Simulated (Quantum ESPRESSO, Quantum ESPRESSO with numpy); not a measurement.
# KLiH2 (invented, alpha-NaFeO2 type): deformation potentials from strained cells, part 2 of 2

What does a small strain do to the gap and valleys of KLiH2 (invented, alpha-NaFeO2 type)? The cell was relaxed beforehand at this level; its volume lies 10.8 % under that of the starting entry.

Quantum ESPRESSO 7.5; DFT LDA, scalar-relativistic, plane waves, GBRV ultrasoft pseudopotentials.

So far. Step 2 (Ground state): At this level the gap is 2.83 eV on the k-mesh of the self-consistent run, which can miss the band edges. Step 3 (Effective masses): The refined gap is 2.792 eV, 33 meV under the value on the ground-state mesh, which misses an extremum.

## Step 14: Ground state of the strained cell: along z, -1 %

The cell differs from the one that the last finished run ended in (a 6.023 → 5.916 Å, b 6.023 → 5.916 Å, c 6.023 → 5.916 Å, α 31.9 → 32.5°, β 31.9 → 32.5°, γ 31.9 → 32.5°).

File relax.in:

```
&control
   calculation = 'relax'
   prefix = 'x'
   outdir = './tmp'
   pseudo_dir = './pseudo'
   tprnfor = .true.
   tstress = .true.
   forc_conv_thr = 1.5d-04
   etot_conv_thr = 1.0d-06
   nstep = 40
/
&system
   ibrav = 0
   nat = 4
   ntyp = 3
   ecutwfc = 45.0
   ecutrho = 270.0
   occupations = 'fixed'
   nbnd = 9
/
&electrons
   conv_thr = 1.0d-10
   mixing_beta = 0.7
   electron_maxstep = 100
/
&ions
/
ATOMIC_SPECIES
 Li      6.9400  Li.upf
 K      39.0983  K.upf
 H       1.0080  H.upf
CELL_PARAMETERS angstrom
     1.656509490    0.956386200    5.597840401
    -1.656509490    0.956386200    5.597840401
     0.000000000   -1.912772400    5.597840401
ATOMIC_POSITIONS crystal
 Li     0.000000000   0.000000000   0.000000000
 K      0.500000000   0.500000000   0.500000000
 H      0.269743421   0.269743421   0.269743421
 H      0.730256579   0.730256579   0.730256579
K_POINTS automatic
 6 6 6 0 0 0
```

Command:

```console
> OMP_NUM_THREADS=1 mpirun -n 4 pw.x -nk 4 -in relax.in > relax.out
```

Run time: 30 s. Hardware: 4 MPI ranks of Arm Neoverse V2, shared host; peak memory 0.16 GiB; 2 min of CPU time.

## Step 15: Strained cell: along z, -1 %

File bands.in:

```
&control
  verbosity = 'high'
   calculation = 'bands'
   prefix = 'x'
   outdir = './tmp'
   pseudo_dir = './pseudo'
/
&system
  nbnd = 14
   ibrav = 0
   nat = 4
   ntyp = 3
   ecutwfc = 45.0
   ecutrho = 270.0
   occupations = 'fixed'
/
&electrons
  diago_full_acc = .true.
  diago_thr_init = 1.0d-9
   conv_thr = 1.0d-10
   mixing_beta = 0.7
   electron_maxstep = 100
/
ATOMIC_SPECIES
 Li      6.9400  Li.upf
 K      39.0983  K.upf
 H       1.0080  H.upf
CELL_PARAMETERS angstrom
     1.656509490    0.956386200    5.597840401
    -1.656509490    0.956386200    5.597840401
     0.000000000   -1.912772400    5.597840401
ATOMIC_POSITIONS crystal
 Li     0.000000000   0.000000000   0.000000000
 K      0.500000000   0.500000000   0.500000000
 H      0.270077689   0.270077689   0.270077689
 H      0.729922311   0.729922311   0.729922311
K_POINTS crystal
 10
   0.000000000  0.000000000  0.000000000 1
   0.000000000  0.500000000  0.500000000 1
   0.500000000  0.000000000  0.500000000 1
   0.500000000  0.500000000  0.000000000 1
   0.000000000  0.000000000  0.500000000 1
   0.000000000  0.500000000  0.000000000 1
   0.500000000  0.000000000  0.000000000 1
   0.000000000  0.000000000  0.500000000 1
   0.000000000  0.500000000  0.000000000 1
   0.500000000  0.000000000  0.000000000 1
```

Command:

```console
> OMP_NUM_THREADS=1 mpirun -n 4 pw.x -nk 4 -in bands.in > bands.out
```

Wall time 3.7 s (4 MPI ranks); peak memory 0.16 GiB; 14 s of CPU time.

From the highest filled level of the list; bands 1 to 7 are filled. Levels at the listed points:

```csv
k1,k2,k3,band 5 (eV),band 6 (eV),band 7 (eV),band 8 (eV),band 9 (eV),band 10 (eV)
0,0,0,-12.59,-3.82,-0.7443,2.83,7.418,7.418
0,0.5,0.5,-12.83,-1.228,-0.7586,2.88,4.699,6.067
0.5,0,0.5,-12.83,-1.228,-0.7586,2.88,4.699,6.067
0.5,0.5,0,-12.83,-1.228,-0.7586,2.88,4.699,6.067
0,0,0.5,-12.83,-1.83,0,3,4.529,5.568
0,0.5,0,-12.83,-1.83,0,3,4.529,5.568
0.5,0,0,-12.83,-1.83,0,3,4.529,5.568
0,0,0.5,-12.83,-1.83,0,3,4.529,5.568
0,0.5,0,-12.83,-1.83,0,3,4.529,5.568
0.5,0,0,-12.83,-1.83,0,3,4.529,5.568
```

## Step 16: Deformation potentials

Levels of different cells share no zero. Differences between bands need none; single edges are taken against the potential at the nuclei and a deep semicore band.

This step: DFT LDA, scalar-relativistic, plane waves, GBRV ultrasoft pseudopotentials (Quantum ESPRESSO with numpy post-processing).

Numbers from this step:

```yaml
modulus_for_uniform_scaling_voigt: 22.9 GPa
conduction_volume_potential: 2.14 eV, from the deepest semicore band
valence_volume_potential: 1.907 eV, from the deepest semicore band
longitudinal_constants: 30.6, 30.6, 62.1 GPa, along x, y and z of the run's Cartesian frame, ions relaxed
effective_acoustic_potentials: 4.32, 2.94 eV, electrons and holes, as the scattering model takes them: the volume part, with a shear part where a uniaxial potential or b and d were obtained; below cubic symmetry the r.m.s. over the strain directions that were run, each counted once
bulk_modulus: 22.3 GPa
volume_deformation_potential_of_the_gap: 0.232 eV, dE_gap/dlnV
pressure_coefficient_of_the_gap: -36 meV/GPa
```

Central differences at +-0.01; hydro per unit volume strain; mean over a degenerate set; potential at the nuclei: smooth potential under a Gaussian of 0.2 Å, mean over atoms; neither reference gives absolute potentials. Deformation, by row:

```csv
strain,band,point,kx (Å⁻¹),ky (Å⁻¹),kz (Å⁻¹),"dE/d(strain), from the electrostatic potential at the nuclei (eV)",the same from the deepest semicore band (eV),lowest branch less the mean (eV),highest branch less the mean (eV)
hydro,conduction,Γ,0,0,0,0.391,2.14,-,-
hydro,conduction,F,0.948,0.547,-0.37,1.133,2.882,-,-
hydro,conduction,L,0,-1.095,0.185,1.74,3.488,-,-
hydro,valence,L,0,-1.095,0.185,0.159,1.907,-,-
xx,conduction,Γ,0,0,0,2.171,5.216,-,-
xx,conduction,F,0.948,0.547,-0.37,1.415,4.46,-,-
xx,conduction,F,0,-1.095,-0.37,0.333,3.378,-,-
xx,conduction,L,0,-1.095,0.185,3.881,6.926,-,-
xx,conduction,L,-0.948,0.547,0.185,1.323,4.368,-,-
xx,valence,L,0,-1.095,0.185,4.035,7.08,-,-
xx,valence,L,-0.948,0.547,0.185,-2.523,0.523,-,-
zz,conduction,Γ,0,0,0,-2.771,-3.178,-,-
zz,conduction,F,0.948,0.547,-0.37,1.389,0.981,-,-
zz,conduction,L,0,-1.095,0.185,0.977,0.57,-,-
zz,valence,L,0,-1.095,0.185,1.066,0.658,-,-
```

One per cent more volume, by uniform scaling, moves the gap of 2.79 eV by +2 meV.

## Step 17: What came out

```yaml
modulus_for_uniform_scaling_voigt: 22.9 GPa
conduction_volume_potential: 2.14 eV, from the deepest semicore band
valence_volume_potential: 1.907 eV, from the deepest semicore band
longitudinal_constants: 30.6, 30.6, 62.1 GPa, along x, y and z of the run's Cartesian frame, ions relaxed
effective_acoustic_potentials: 4.32, 2.94 eV, electrons and holes, as the scattering model takes them: the volume part, with a shear part where a uniaxial potential or b and d were obtained; below cubic symmetry the r.m.s. over the strain directions that were run, each counted once
bulk_modulus: 22.3 GPa
volume_deformation_potential_of_the_gap: 0.232 eV, dE_gap/dlnV
pressure_coefficient_of_the_gap: -36 meV/GPa
```

The gap changes by 0.23 eV per unit of uniform volume strain, and by -36 meV per GPa of hydrostatic pressure. The gap hardly moves with uniform scaling of the cell. Pressure strains the axes unevenly, so the pressure coefficient follows from the strain along each axis and is not the volume potential over the bulk modulus. Differences between bands need no reference. Shifts of a single edge depend on the reference, and neither one used here is absolute. The structure was built on a prototype and is not known to exist; its stability against other structures was not tested. Below cubic symmetry pressure strains the axes unequally, so the pressure coefficient is built from the potentials along the axes and differs from −a/B.

[Launcher and loader lines and one remark on files are left out of these logs.]

[Logs are printed without paths, hosts, clocks, repeated set-up lines and the standing remarks that a program may print on its own settings, such as how far it seeks lower states.]

[Hosts, paths, dates, database ids (printed as entryN), source tags and the programs' standing remarks are cut or masked in the printed files.]
